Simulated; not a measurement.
# Quasiparticle gap of In2S3 (alpha (ferroelectric) quintuple layer), part 2 of 2

Aim: the quasiparticle gap of In2S3 (alpha (ferroelectric) quintuple layer), starting from PBE.

PBE, then G0W0 on it, plane waves, PAW. Known limits of the many-body steps: finite bands, screening cutoff and k mesh; no spin-orbit coupling in G0W0; d shells not analysed; screening cutoff under 40 eV in some runs; crude mesh.

So far. Step 3 (The PBE band structure): Over mesh and path the gap is 1.163 eV, from k = (0.000, 0.167, 0.000) to k = Γ. The least direct gap found is 1.239 eV, at k = Γ. The program's warnings for this run: xc potential rough in thin density.

In doubt: masses and optical values from hybrid runs of this build are listed as unsure (in some of the runs), which bears on the screening that GW takes from such a start.

## Step 4: G0W0 on the 6×6×1 mesh

G0W0 replaces the xc potential by a self-energy built once from the orbitals of the start. Levels are corrected in the window of bands that the input names, at points of the mesh.

This step: G0W0 on PBE, plane waves, PAW; PAW set soft_1.

Contents of input.yaml:

```yaml
crystal:
  lattice:
    - [3.9282506476, 0.0, 0.0]
    - [-1.9641253238, 3.4019648532, 0.0]
    - [0.0, 0.0, 36.0]
  atoms:
    - { symbol: S, position: [0.0, 0.0, 0.5887196064] }
    - { symbol: In, position: [0.3333333333, 0.6666666667, 0.556910263] }
    - { symbol: S, position: [0.3333333333, 0.6666666667, 0.4899524445] }
    - { symbol: In, position: [0.6666666667, 0.3333333333, 0.4447560755] }
    - { symbol: S, position: [0.0, 0.0, 0.4112803936] }
  periodic: [true, true, false]
kpoints:
  mp_grid: { grid: [6, 6, 1] }
hamiltonian:
  xc: pbe
  pseudopotentials: { kind: paw, paw: { folder: soft_1 } }
scf:
  occupations: { method: fixed }
  convergence: { dr2_threshold: 1.0e-10 }
gw:
  n_empty_bands: 572
  ecut_chi: 65.0
  qp_bands: [v2, c2]
  qp_kpoints: band_edges
  screening: { model: contour_deformation }
```

Run with:

```sh
$ dft run input.yaml --threads 4 --pin off --max-ram 17510MiB --backend cpu --events-out ev --progress --plain --runs-dir out
```

Numbers of over 12 decimals in the logs are rounded to 6 here.

What it wrote:

```text
[...]
Crystal: 5 atoms, lattice volume = 481.096 Å³
Basis set: ecut = 420 eV, 9529 PW (Γ)
Bands: 27, of which v1, the nominal top of the filled ones, is band 22 counted from 1 (21 counted from 0)
Symmetry: 6 space group operations
[...]
k-points: 7 of 36 (time reversal used)
[...]
SCF iter   1: F=—  HF=-13906.014745 eV  |F-HF|=—  |Δ(HF+E_count)|=         —  Δρ=2.11e-2  dr2=4.84e0  ethr=3.10e-3  ⟨swp⟩=7.7  Hψ=1057  notcnv=0  defer=21
[...]
SCF iter  15: F=-13904.711722 eV  HF=-13904.711722 eV  |F-HF|=5.64e-11  |Δ(HF+E_count)|=  4.00e-11  Δρ=3.85e-8  dr2=1.03e-11  ethr=1.00e-12  ⟨swp⟩=19.1  Hψ=1390  notcnv=0
SCF 1 converged in 15 iterations: F = -13904.711722 eV  dr2 = 1.03e-11
[...]
G₀W₀ screening: q 1/7
[... further progress lines ...]
SCF converged after 15 iterations
Free energy (F): -13904.711722 eV
[...]
Internal energy: -13904.711722 eV  (E = F + TS)
E sigma→0 (E₀):  -13904.711722 eV
Fermi energy:    -6.335184 eV
[...]
--- Band table (eV; the first three rows and the last of 7) ---
  k-point 0: bands = [... 18 lower, -6.7156, -6.7156, -6.4113, -6.4113, -5.1723, -3.7083, -2.0897 (-2.0896°), -1.1169, ... 1 higher]
  k-point 1: bands = [... 18 lower, -7.2441, -7.1597, -6.7776, -6.3352, -4.3412, -3.0723, -2.0051 (-2.0051°), -1.2300, ... 1 higher]
  k-point 2: bands = [... 18 lower, -7.8750, -7.7441, -6.8056, -6.4054, -4.0615, -3.4856, -2.6833, -0.9164, ... 1 higher]
  k-point 6: bands = [... 18 lower, -8.3571, -8.2989, -7.6707, -6.4844, -3.4062, -3.2730, -1.8681, -0.9530, ... 1 higher]
  ° read free of the cell's end (the report's vacuum.weakly_bound_levels)
--- G₀W₀: contour deformation, 6 samples at zero and on the imaginary axis and 2 off it, 36 q-points, 572 empty bands' worth ---
  eigenvalues of the whole cell's RPA ε∞ on this k-mesh (on a slab, of 1 + 4πα/V) = 1.2104, 2.5155, 2.5155; static W/v taken at q = 0 is 0.563098
  gw.qp_kpoints: band_edges: 7 of 7 stored k-points solved, in 1 pass; an edge of the gap read off the rows below is read off those points alone
    ik  band        ε_KS         Σx   Σc(E_QP)       V_xc       Z   E_QP_lin       E_QP  E_QP is
     0    21     -6.4113   -18.6030     2.1113   -15.9677  0.7270    -6.9437    -6.9352  root
     0    22     -6.4113   -18.6030     2.1113   -15.9677  0.7270    -6.9437    -6.9352  root
     0    23     -5.1723   -10.1044    -2.8212   -13.5577  0.7713    -4.5321    -4.5403  root
     0    24     -3.7083   -10.0099    -3.3053   -14.0121  0.7728    -3.0001    -3.0115  root
     1    21     -6.7776   -17.5936     2.3698   -14.6393  0.7131    -7.3766    -7.3621  root
     1    22     -6.3352   -18.4417     2.1239   -15.7881  0.7299    -6.8732    -6.8649  root
     1    23     -4.3412   -10.5812    -3.1370   -14.4756  0.7618    -3.5691    -3.5838  root
     1    24     -3.0723   -10.4046    -3.5018   -14.6815  0.7584    -2.2780    -2.2971  root
     2    21     -6.8056   -17.5083     2.4251   -14.4957  0.7052    -7.4097    -7.3932  root
     2    22     -6.4054   -18.3870     2.1711   -15.6649  0.7296    -6.9657    -6.9565  root
     2    23     -4.0615    -9.6828    -3.3667   -13.8138  0.7677    -3.2813    -3.2972  root
     2    24     -3.4856    -9.5248    -3.4448   -13.6980  0.7650    -2.7422    -2.7572  root
     3    21     -6.7876   -17.4596     2.4397   -14.4294  0.7035    -7.3950    -7.3781  root
     3    22     -6.4607   -18.3794     2.1981   -15.6192  0.7291    -7.0326    -7.0227  root
     3    23     -4.2466    -9.3513    -3.2848   -13.3485  0.7723    -3.5215    -3.5341  root
     3    24     -3.7977    -9.6236    -3.3366   -13.6930  0.7691    -3.0510    -3.0648  root
     4    21     -6.9309   -17.8810     2.1878   -15.1301  0.7212    -7.5072    -7.4939  root
     4    22     -6.6219   -17.6762     2.3549   -14.7274  0.7163    -7.2295    -7.2158  root
     4    23     -3.7058   -10.9072    -3.4609   -15.2336  0.7531    -2.8166    -2.8404  root
     4    24     -3.0153    -9.9020    -3.5527   -14.2144  0.7556    -2.2363    -2.2556  root
     5    21     -7.1860   -17.7074     2.2762   -14.8441  0.7149    -7.7866    -7.7731  root
     5    22     -6.5420   -17.7078     2.3771   -14.7384  0.7139    -7.1481    -7.1343  root
     5    23     -3.6196   -10.3027    -3.4599   -14.5916  0.7599    -2.7699    -2.7906  root
     5    24     -3.3840    -9.5877    -3.4223   -13.7509  0.7620    -2.6269    -2.6431  root
     6    21     -7.6707   -17.7191     2.2527   -14.8832  0.7162    -8.2711    -8.2539  root
     6    22     -6.4844   -17.7124     2.4108   -14.7096  0.7119    -7.0904    -7.0765  root
     6    23     -3.4062    -8.8247    -3.3722   -12.8574  0.7678    -2.7339    -2.7457  root
     6    24     -3.2730   -10.5102    -3.6856   -15.1074  0.7536    -2.3319    -2.3614  root
```

Run time: 8.3 min. Hardware: 4 threads of Arm Neoverse V2, shared host; peak memory 7.2 GiB.

Numbers from this step:

| Property | Result |
| --- | --- |
| bands summed | 594 |
| plane waves in the screening matrix | 605 |
| q-points in the mesh | 36 |
| G0W0 gap over the corrected points | 2.325 eV |
| k of the valence top | 0, 0.1667, 0 |
| k of the conduction bottom | 0, 0, 0 |
| starting gap on the mesh | 1.163 eV |
| Z at the valence top | 0.7299 |
| Z at the conduction bottom | 0.7713 |
| least direct G0W0 gap over the corrected points | 2.395 eV |

Over all 7 irreducible mesh points the G0W0 gap is 2.325 eV, from k = (0.000, 0.167, 0.000) to k = Γ. The PBE gap of this run on the mesh is 1.163 eV. The two states that bound the G0W0 gap lie that far apart at the start, so the correction of the gap is 2.325 − 1.163 = +1.162 eV.

Labels follow the order of the start: v1 is the top filled band, c1 the lowest empty one; levels that stay degenerate share a row, the window can cut a multiplet, doubted levels are not marked in this list, bands outside the window were not corrected, and the list may be a part of the corrected levels. Levels before and after the correction, in eV, zero at the valence-band top of each column:

```csv
,conduction bottom,valence top
Kohn-Sham,1.16,0.00
G0W0,2.32,0.00
```

```csv
,level,occupation,energy (eV)
Kohn-Sham,Γ v2-v1,2,-0.076
Kohn-Sham,Γ c1,0,1.163
Kohn-Sham,Γ c2,0,2.627
Kohn-Sham,(0 0.167 0) v2,2,-0.442
Kohn-Sham,(0 0.167 0) v1,2,0.000
Kohn-Sham,(0 0.167 0) c1,0,1.994
Kohn-Sham,(0 0.167 0) c2,0,3.263
G0W0,Γ v2-v1,2,-0.070
G0W0,Γ c1,0,2.325
G0W0,Γ c2,0,3.853
G0W0,(0 0.167 0) v2,2,-0.497
G0W0,(0 0.167 0) v1,2,0.000
G0W0,(0 0.167 0) c1,0,3.281
G0W0,(0 0.167 0) c2,0,4.568
```

The parts of the quasiparticle energy for the two states that bound the G0W0 gap, in eV on the run's own scale (QP = start + Σx + Σc − Vxc, with Σc at the quasiparticle energy):

| edge | k | band | start | Σx | Σc | Vxc | Z | QP |
| --- | --- | --- | --- | --- | --- | --- | --- | --- |
| valence top | (0.000, 0.167, 0.000) | 22 | −6.335 | −18.442 | 2.124 | −15.788 | 0.730 | −6.865 |
| conduction bottom | Γ | 23 | −5.172 | −10.104 | −2.821 | −13.558 | 0.771 | −4.540 |

## Step 5: Spin-orbit coupling in PBE

This run has two-component orbitals with spin-orbit coupling.

This step: DFT, PBE with spin-orbit coupling, plane waves, PAW; PAW set soft_1.

Contents of input.yaml:

```yaml
crystal:
  lattice:
    - [3.9282506476, 0.0, 0.0]
    - [-1.9641253238, 3.4019648532, 0.0]
    - [0.0, 0.0, 36.0]
  atoms:
    - { symbol: S, position: [0.0, 0.0, 0.5887196064] }
    - { symbol: In, position: [0.3333333333, 0.6666666667, 0.556910263] }
    - { symbol: S, position: [0.3333333333, 0.6666666667, 0.4899524445] }
    - { symbol: In, position: [0.6666666667, 0.3333333333, 0.4447560755] }
    - { symbol: S, position: [0.0, 0.0, 0.4112803936] }
  periodic: [true, true, false]
kpoints:
  mp_grid: { grid: [6, 6, 1] }
  band_path:
    path:
      - [0, 0, 0]
      - [0.5, 0, 0]
      - [0.3333333333333, 0.3333333333333, 0]
      - [0, 0, 0]
    npoints: 10
hamiltonian:
  xc: pbe
  pseudopotentials: { kind: paw_fr, paw: { folder: soft_1 } }
scf:
  occupations: { method: fermi_dirac, width: 0.02 }
  n_extra_bands: 10
magnetization:
  noncollinear: true
  spin_orbit: true
output:
  eigenvalues: true
  forces: true
  stress: true
  write_density: true
  write_potential: true
  elf: true
  volumetric_format: npy
```

What it wrote:

```text
[...]
non-collinear run that drives no moment, with spin-orbit: no starting moment large enough to seed its density (crystal.atoms[].spin), no starting occupations that ask for one, no magnetisation constraint and no magnetic field, so the semilocal B_xc is pinned to zero
Crystal: 5 atoms, lattice volume = 481.096 Å³
Basis set: ecut = 420 eV, 9529 PW (Γ), exchange–correlation on 54×54×486 points (8 copies of the dense FFT grid, shifted against one another)
Bands: 54, of which v1, the nominal top of the filled ones, is band 44 counted from 1 (43 counted from 0)
Symmetry: 6 space group operations + 6 with time reversal
[...]
k-points: 7 of 36 (time reversal used)
Projection manifold: j_resolved (fully-relativistic pseudo-atomic orbitals)
[...]
SCF iter   1: F=—  HF=-13909.850426 eV  |F-HF|=—  |Δ(HF+E_count)|=         —  Δρ=2.12e-2  dr2=4.82e0  dr2_m=0.00e0 (ungated)  ethr=3.10e-3  |M|=0.00e0 ∫|m|=0.00e0 μB  |m|>n=0.0e0 m-floor=0.0e0 τ_xc=0.0e0  β_m=0.30  ⟨swp⟩=15.6  Hψ=2953  notcnv=0
[...]
spin=Noncollinear: Resta preconditioning applied to the charge; magnetization (m_x, m_y, m_z) channels mix plain (no charge-response kernel on spin).
SCF iter   2: F=—  HF=-13908.763759 eV  |F-HF|=—  |Δ(HF+E_count)|=    1.09e0  Δρ=1.19e-2  dr2=1.01e0  dr2_m=0.00e0 (ungated)  ethr=3.10e-3  |M|=0.00e0 ∫|m|=0.00e0 μB  |m|>n=0.0e0 m-floor=0.0e0 τ_xc=0.0e0  β_m=0.37  ⟨swp⟩=4.7  Hψ=874  notcnv=0  defer=30
[...]
SCF iter  10: F=-13908.560569 eV  HF=-13908.560569 eV  |F-HF|=2.63e-9  |Δ(HF+E_count)|=   2.16e-7  Δρ=2.54e-6  dr2=5.33e-8  dr2_m=0.00e0 (ungated)  ethr=2.27e-10  |M|=0.00e0 ∫|m|=0.00e0 μB  |m|>n=0.0e0 m-floor=0.0e0 τ_xc=0.0e0  ⟨swp⟩=31.3  Hψ=5176  notcnv=0
SCF 1 converged in 10 iterations: F = -13908.560569 eV  dr2 = 5.33e-8
[...]
SCF converged after 10 iterations
Magnetization: |M| = 0.0000 μB,  M = (+0.0000, +0.0000, +0.0000) μB
Absolute magnetization: 0.0000 μB (∫|m|)
  site 0: m = (+0.0000, +0.0000, +0.0000) μB, |m| = 0.0000 μB  (R = 1.05 Å)
  site 1: m = (+0.0000, +0.0000, +0.0000) μB, |m| = 0.0000 μB  (R = 0.99 Å)
  site 2: m = (+0.0000, +0.0000, +0.0000) μB, |m| = 0.0000 μB  (R = 0.99 Å)
  site 3: m = (+0.0000, +0.0000, +0.0000) μB, |m| = 0.0000 μB  (R = 1.06 Å)
  site 4: m = (+0.0000, +0.0000, +0.0000) μB, |m| = 0.0000 μB  (R = 1.06 Å)
Free energy (F): -13908.560569 eV
[...]
Internal energy: -13908.560569 eV  (E = F + TS)
E sigma→0 (E₀):  -13908.560569 eV
Fermi energy:    -5.733211 eV
[...]
--- Forces (eV/Å), atoms counted from 1 ---
  atom   1  S     -0.00000000     0.00000000    -0.00564971
  atom   2  In     0.00000000    -0.00000000     0.00130670
  atom   3  S     -0.00000000     0.00000000    -0.00073044
  atom   4  In     0.00000000     0.00000000    -0.00245257
  atom   5  S      0.00000000    -0.00000000     0.00757920
  max |Σ_I F_I| component: 5.32e-5 eV/Å
--- 2D stress c σ (N/m, compression-positive) ---
       -0.011537      -0.000000       0.000000
       -0.000000      -0.011537       0.000000
        0.000000       0.000000       0.000000
  P = ½ c Tr σ = -0.0115 N/m
--- Band table (eV; the first three rows and the last of 7) ---
  k-point 0: bands = [... 40 lower, -6.4366, -6.4366, -6.3831, -6.3831, -5.1704, -5.1704, -3.7084, -3.7084, ... 6 higher]
  k-point 1: bands = [... 40 lower, -6.7882, -6.7619, -6.3336, -6.3320, -4.3401, -4.3374, -3.0901, -3.0558, ... 6 higher]
  k-point 2: bands = [... 40 lower, -6.8111, -6.7995, -6.4036, -6.4026, -4.0660, -4.0544, -3.4900, -3.4773, ... 6 higher]
  k-point 6: bands = [... 40 lower, -7.6706, -7.6679, -6.4883, -6.4789, -3.4279, -3.3861, -3.2782, -3.2586, ... 6 higher]
  ° read free of the cell's end (the report's vacuum.weakly_bound_levels)
```

Elapsed: 52 s, on 4 threads; peak memory 2.1 GiB; 3.4 min of CPU time.

Numbers from this step:

- filled bands: 44
- gap: 1.162 eV
- valence top at: k = (0.000, 0.167, 0.000)
- conduction bottom at: Γ
- least direct gap: 1.213 eV
- cell height: 36 Å
- thickness between outer atoms: 6.388 Å
- ionisation potential (top face): 5.625 eV
- electron affinity (top face): 4.463 eV

Over mesh and path the gap is 1.162 eV, from k = (0.000, 0.167, 0.000) to k = Γ. The least direct gap found is 1.213 eV, at k = Γ. PBE+SOC against PBE: 1.162 − 1.163 = −0.001 eV, with the same mesh, set of files (read in its fully relativistic form for the spin-orbit run) and cutoff, and both edges at the same k points.

## Step 6: Side by side

Each gap is the least one over the points named; times are wall times on shared hosts, not benchmarks. A G0W0 time includes the run's own self-consistent start. Rows marked * are further runs, not shown as steps, whose inputs differ from the G0W0 step on the same start in the columns given; solver thresholds can differ too.

| level | mesh | files, cutoff | bands summed, screening | points | gap (eV) | valence top | conduction bottom | least direct gap (eV) | time |
| --- | --- | --- | --- | --- | --- | --- | --- | --- | --- |
| PBE | 6×6×1 | soft_1 PAW, 420 eV | - | mesh and path | 1.163 | (0.000, 0.167, 0.000) | Γ | 1.239 | 7 s |
| PBE+SOC | 6×6×1 | soft_1 PAW, 420 eV | - | mesh and path | 1.162 | (0.000, 0.167, 0.000) | Γ | 1.213 | 52 s |
| G0W0@PBE* | 6×6×1 | soft_1 PAW, 420 eV | 116, 19.5 eV | all 7 irreducible mesh points | 2.380 | (0.000, 0.167, 0.000) | Γ | 2.456 | 34 s |
| G0W0@PBE* | 6×6×1 | soft_1 PAW, 420 eV | 288, 39 eV | all 7 irreducible mesh points | 2.295 | (0.000, 0.167, 0.000) | Γ | 2.370 | 1.9 min |
| G0W0@PBE | 6×6×1 | soft_1 PAW, 420 eV | 594, 65 eV | all 7 irreducible mesh points | 2.325 | (0.000, 0.167, 0.000) | Γ | 2.395 | 8.3 min |
| G0W0@PBE* | 3×3×1 | soft_1 PAW, 420 eV | 288, 39 eV | all 3 irreducible mesh points | 2.029 | (0.000, 0.333, 0.000) | Γ | 2.043 | 33 s |

## Step 7: Results

| Quantity | Value |
| --- | --- |
| PBE gap over mesh and path | 1.163 eV, from k = (0.000, 0.167, 0.000) to k = Γ |
| G0W0@PBE gap over all 7 irreducible mesh points | 2.325 eV, from k = (0.000, 0.167, 0.000) to k = Γ |
| PBE+SOC gap over mesh and path | 1.162 eV |
| GW settings | 6×6×1 mesh, 572 empty bands, screening to 65 eV, PAW set soft_1 files |
| known limits | finite bands, screening cutoff and k mesh; no spin-orbit coupling in G0W0; d shells not analysed; screening cutoff under 40 eV in some runs; crude mesh |

Over all 7 irreducible mesh points the G0W0 gap is 2.325 eV, from k = (0.000, 0.167, 0.000) to k = Γ. The PBE gap of this run on the mesh is 1.163 eV. The two states that bound the G0W0 gap lie that far apart at the start, so the correction of the gap is 2.325 − 1.163 = +1.162 eV. The valence state moves by −6.865 − (−6.335) = −0.530 eV and the conduction state by −4.540 − (−5.172) = +0.632 eV, on the run's own scale; with 116 bands the edge states move by −0.121 and +1.096 eV, so the split between the edges depends on the bands and cutoff. Both edges that PBE shows over mesh and path lie at k points where levels were corrected. Levels at other points were not corrected, so a lower G0W0 gap elsewhere in the zone is not ruled out. From 116 bands and 19.5 eV to 594 bands and 65 eV the gap moves by 2.325 − 2.380 = −0.055 eV (rung by rung 2.380, 2.295, 2.325 eV); bands and screening cutoff rise together, so their parts are not told apart. The gap turns back along the series (2.380, 2.295, 2.325 eV), so no line is drawn and the limit is not known. With the 3×3×1 mesh in place of the 6×6×1 mesh and all else as in the G0W0@PBE row with 288 bands, the gap differs by 2.029 − 2.295 = −0.266 eV, and that of the start by 1.228 − 1.163 = +0.065 eV; an edge lies at another k point, so this need not be the shift of one pair of states. G0W0 on other starts in this series, not shown as steps and not all at these settings: 2.735 eV on HSE06 (6×6×1, soft_1 PAW, 288 bands, 39 eV). PBE+SOC against PBE: 1.162 − 1.163 = −0.001 eV, with the same mesh, set of files (read in its fully relativistic form for the spin-orbit run) and cutoff, and both edges at the same k points. What spin-orbit coupling does to the G0W0 levels was not computed, so no sum with the G0W0 gap is formed. The G0W0 runs are scalar-relativistic. One-shot GW is known to converge slowly in bands for compounds with shallow d shells. The cell holds In; the filling of the d shell and its place against the gap were not analysed here. G0W0 is shown with one set of atomic data (soft_1 PAW), so the error from the files is not known here. A screening cutoff under 40 eV is crude: G0W0@PBE with 116 bands at 19.5 eV and G0W0@PBE with 288 bands at 39 eV. The 3×3×1 mesh is crude for this cell: the images of its supercell lie only 12 Å apart. Failed or unusable runs on PBE in this series, left out of the table: G0W0@PBE (6×6×1 mesh, soft_1 PAW files, 420 eV, 1051 empty bands) reached its time limit after 25 min.

[Paths, hosts, dates, memory and timing lines, banners, echoed tables and standing remarks are left out of the program output.]

[Logs are printed without paths, hosts, clocks, repeated set-up lines and the standing remarks that a program may print on its own settings, such as how far it seeks lower states.]

[Runs of the session that timed out or met a known fault of the program may be left out.]

[Cells called generated may have been cut or substituted from an entry of the Crystallography Open Database or the Materials Project.]

[Hosts, paths, dates, database ids (printed as entryN), source tags and the programs' standing remarks are cut or masked in the printed files.]
